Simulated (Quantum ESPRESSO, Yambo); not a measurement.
# MoSeS (2H monolayer (Janus)): G0W0 with and without spin-orbit coupling, part 2 of 2

Is the spin-orbit change of the gap of MoSeS (2H monolayer (Janus)) the same in DFT and in GW?

Quantum ESPRESSO 7.5 and Yambo 5.3.0; PBE and many-body steps on it, plane waves. Known limits of the many-body steps: not at the basis limit; no spin-orbit coupling in some runs.

So far. Step 4 (Scalar-relativistic): The gap on the mesh goes from 1.56 eV to 2.42 eV, a correction of +0.86 eV. Step 5 (Empty states on the mesh, 6×6×1 mesh, 202 bands): On this mesh the gap is 1.472 eV.

## 7. With spin-orbit coupling

This step: G0W0 on PBE with spin-orbit coupling, plane waves, norm-conserving pseudopotentials.

Contents of gw3.in:

```
HF_and_locXC
gw0
dyson
ppa
em1d
rim_cut
rim_w
RandQpts= 3000000
RandGvec= 100 RL
CUTGeo= "slab z"
RandGvecW= 9 RL
EXXRLvcs= 104 Ry
VXCRLvcs= 416 Ry
Chimod= "HARTREE"
% BndsRnXp
 1 | 202 |
%
NGsBlkXp= 8 Ry
% LongDrXp
 1 | 1 | 0 |
%
% GbndRnge
 1 | 202 |
%
DysSolver= "n"
ExtendOut
PPAPntXp= 27.21138 eV
% QPkrange
 7 | 7 | 41 | 48 |
 1 | 1 | 41 | 48 |
%
```

Run with:

```console
> OMP_NUM_THREADS=1 mpirun -n 4 yambo -F gw3.in -J gw3 -C gw3 > gw3.log
```

The log of the run:

```text
 Yambo, version 5.3.0

 [02] CORE Variables Setup
 =========================

  [... cell, symmetries and grids as in the set-up ...]

  [02.05] Energies & Occupations
  ==============================

  [X] === General ===
  [X] Electronic Temperature                        :  0.000000  0.000000 [eV K]
  [X] Bosonic    Temperature                        :  0.000000  0.000000 [eV K]
  [X] Finite Temperature mode                       : no
  [X] El. density                                   :  0.30025E+24 [cm-3]
  [X] Fermi Level                                   :  1.234255 [eV]

  [X] === Gaps and Widths ===
  [X] Conduction Band Min                           :  1.471805 [eV]
  [X] Valence Band Max                              :  0.000000 [eV]
  [X] Filled Bands                                  :   44
  [X] Empty Bands                                   :   45  202
  [X] Direct Gap                                    :  1.471805 [eV]
  [X] Direct Gap localized at k                     :   7
  [X] Indirect Gap                                  :  1.471805 [eV]
  [X] Indirect Gap between kpts                     :   7   7
  [X] Last valence band width                       :  0.950795 [eV]
  [X] 1st conduction band width                     :  1.188949 [eV]

 [03] Transferred momenta grid and indexing
 ==========================================

 IBZ Q-points                                      :   7
 BZ  Q-points                                      :   36

 K/Q-points units:
 rlu = crystal or reduced units; cc = cartesian coordinates; iku = interal k-units

 Q [1]          [rlu]:  0.000000  0.000000  0.000000
 Q [2]          [rlu]:  0.10586E-16  0.16667       0.0000
 Q [3]          [rlu]:  0.21172E-16  0.33333       0.0000
[...]
RL volume               :  0.250822 [a.u.]
  Integrated volume       :  0.250811 [a.u.]

  [09.03] RIM integrals
  =====================

  Comparison between head Wc = W - v averages: < Wc > [au] RIM-W/RIM

   < -Wc [Q = 1] > 0.427088E-1 0.652119E-4 * < -Wc [Q = 2] > 0.005444 0.005236
   < -Wc [Q = 3] > 0.950167E-3 0.931350E-3 * < -Wc [Q = 4] > 0.320553E-3 0.317137E-3
   < -Wc [Q = 5] > 0.001384 0.001350 * < -Wc [Q = 6] > 0.453082E-3 0.447909E-3
   < -Wc [Q = 7] > 0.215982E-3 0.214517E-3

  Comparison between head Wc = W - v averages: < Wc > [au] RIM-W/RIM

   < -Wc [G = 1,G`=0] > 0.427088E-1 0.652119E-4 * < -Wc [G = 2,G`=0] >-0.002816 0.000000
   < -Wc [G = 3,G`=0] >-0.002816 0.000000 * < -Wc [G = 4,G`=0] > 0.220240E-4  0.00000
   < -Wc [G = 5,G`=0] > 0.220257E-4  0.00000 * < -Wc [G = 6,G`=0] > 0.175625E-3  0.00000
   < -Wc [G = 7,G`=0] > 0.175625E-3  0.00000 * < -Wc [G = 8,G`=0] >-0.337235E-4  0.00000
   < -Wc [G = 9,G`=0] >-0.337239E-4  0.00000

 [10] G0W0 (W PPA)
 =================

 [  GW  ] Bands range     :    1  202
 [GW/PPA] G damping       :  0.100000 [eV]

 QP @ state[ 1 ] K range:  1  1
 QP @ state[ 1 ] b range:   41   48
 QP @ state[ 2 ] K range:   7   7
 QP @ state[ 2 ] b range:   41   48

  Sc/G bands                                       :    1  202
  Sc/G damping                                     :  0.100000 ev
  Sc bands terminator                              : no
  Sx RL components                                 :  17607

  QP @ state[ 1 ] K range                          :  1  1
  QP @ state[ 1 ] b range                          :   41   48
  QP @ state[ 2 ] K range                          :   7   7
  QP @ state[ 2 ] b range                          :   41   48
  GF energies kind                                 : Perdew, Burke & Ernzerhof(X)+Perdew, Burke & Ernzerhof(C)
  GF WF`s kind                                     : Perdew, Burke & Ernzerhof(X)+Perdew, Burke & Ernzerhof(C)
  Xs energies kind                                 : Perdew, Burke & Ernzerhof(X)+Perdew, Burke & Ernzerhof(C)
  Xs WF`s kind                                     : Perdew, Burke & Ernzerhof(X)+Perdew, Burke & Ernzerhof(C)

 [14] Game Over & Game summary
```

This step gave:

```
G0W0 gap on the points computed              : 2.325 eV
starting gap on the mesh                     : 1.472 eV
k of the valence top                         : 0.3333, 0.3333, 0
k of the conduction bottom                   : 0.3333, 0.3333, 0
least direct G0W0 gap on the computed points : 2.325 eV
Z at the valence top                         : 0.7378
Z at the conduction bottom                   : 0.7317
```

Against G0W0 in Yambo (6×6×1 mesh, 101 bands, screening to 108.8 eV, Godby-Needs plasmon pole), the gap moves by −0.095 eV.

## 8. Side by side

| run | mesh | bands | screening cutoff (eV) | DFT gap (eV) | gap on the mesh (eV) | direct (eV) |
| --- | --- | --- | --- | --- | --- | --- |
| scalar-relativistic | 6×6×1 | 101 | 108.8 | 1.560 | 2.420 | 2.420 |
| with spin-orbit coupling | 6×6×1 | 202 | 108.8 | 1.472 | 2.325 | 2.325 |

## 9. Results

```
scalar-relativistic      : 2.420 eV
with spin-orbit coupling : 2.325 eV
known limits             : not at the basis limit; no spin-orbit coupling in some runs
```

In words: With spin-orbit coupling: −0.095 eV against scalar-relativistic, −0.088 eV of it in the start. Against experiment, by with spin-orbit coupling: the direct gap of 2.32 eV lies +0.57 eV from the measured 1.755 eV (exciton, 77 K, on SiO2/Si, 2021). An exciton line or allowed optical edge lies below the quasiparticle gap by the binding energy; a forbidden edge can push the onset above it. The computed sheet is free-standing; a substrate or cover screens it further and lowers both gap and binding, while the exciton line moves little. These are gaps on the mesh, at modest bands and cutoff. The calculation has static nuclei and no excitons; a measured gap holds zero-point and thermal motion, which mostly lowers it. Bands and cutoff are finite, so the gap is not at the basis limit. The miss can reach some tenths of an eV and take either sign; the mesh is an error of its own. In the G0W0 runs levels were corrected at 2 k points alone, so a gap called «on the mesh» is the least over those, and an edge elsewhere would be missed.

[Paths, hosts, dates, memory and timing lines, banners, echoed tables and standing remarks are left out of the program output.]

[Logs are printed without paths, hosts, clocks, repeated set-up lines and the standing remarks that a program may print on its own settings, such as how far it seeks lower states.]

[Runs of the session that timed out or met a known fault of the program may be left out.]

[Hosts, paths, dates, database ids (printed as entryN), source tags and the programs' standing remarks are cut or masked in the printed files.]
